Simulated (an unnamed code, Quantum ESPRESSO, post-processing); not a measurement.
Records of electronic-structure calculations.

```json
{"subject": "Cu(111) with two intrinsic faults two layers apart (four hcp-stacked layers): ballistic transmission", "lattice_ang": [[2.5739, 0.0, 0.0], [1.2869, 2.229, 0.0], [0.0, 0.0, 33.6249]], "atoms": [["Cu", 0.0, 0.0, 0.0], ["Cu", 0.3333, 0.3333, 0.0625], ["Cu", 0.6667, 0.6667, 0.125], ["Cu", 0.0, 0.0, 0.1875], ["Cu", 0.3333, 0.3333, 0.25], ["Cu", 0.6667, 0.6667, 0.3125], ["Cu", 0.3333, 0.3333, 0.375], ["Cu", 0.6667, 0.6667, 0.4375], ["Cu", 0.3333, 0.3333, 0.5], ["Cu", 0.6667, 0.6667, 0.5625], ["Cu", 0.0, 0.0, 0.625], ["Cu", 0.3333, 0.3333, 0.6875], ["Cu", 0.6667, 0.6667, 0.75], ["Cu", 0.0, 0.0, 0.8125], ["Cu", 0.3333, 0.3333, 0.875], ["Cu", 0.6667, 0.6667, 0.9375]], "method": "plane-wave DFT, PBE, GBRV ultrasoft pseudopotentials (and 3 further levels or steps)", "program": "Quantum ESPRESSO 7.5, the unnamed code and post-processing", "settings_of_one_run": "cutoff 40 Ry, smearing, Marzari-Vanderbilt smearing, smearing width 0.01 Ry, SCF threshold 1.00e-7 Ry, gbrv-pbe-1.5 potentials, 11×11×1 k-mesh, mpi ranks 4, pools 4, omp threads 1", "notes": "The mean rests on 10 distinct points, the heaviest weighing 0.19, and the mesh was not tested, so even the second digit is unsure. The geometry is as built, not relaxed, and the leads are short.", "results": {"conductance_from_t_at_the_fermi_level_a_cell": "0.858 G₀", "conductance_per_area": "1158 S/μm²", "lead_channels_per_spin": "0.89", "the_same_conductance_by_dft": "0.869 G₀"}}
```

Measured cost of this study's runs, whether or not they are used above (PBE, Cu, 16 atoms), on shared hosts:

| program | run | k-mesh | cutoff | hardware | wall time |
| --- | --- | --- | --- | --- | --- |
| unnamed code | SCF and transmission | 11×11×1 | 420 eV | 4 threads of Arm Neoverse V1 | 15 s |

Each time is that of one step. Some steps read the files of earlier runs, which need not all be listed here.

[Logs are printed without paths, hosts, clocks, repeated set-up lines and the standing remarks that a program may print on its own settings, such as how far it seeks lower states.]

[Hosts, paths, dates, database ids (printed as entryN), source tags and the programs' standing remarks are cut or masked in the printed files.]

[Maps of the electrostatic potential energy from the unnamed code leave out the sawtooth potential of an applied field or a dipole correction, so their vacuum need not be flat; planar profiles and work functions include it.]
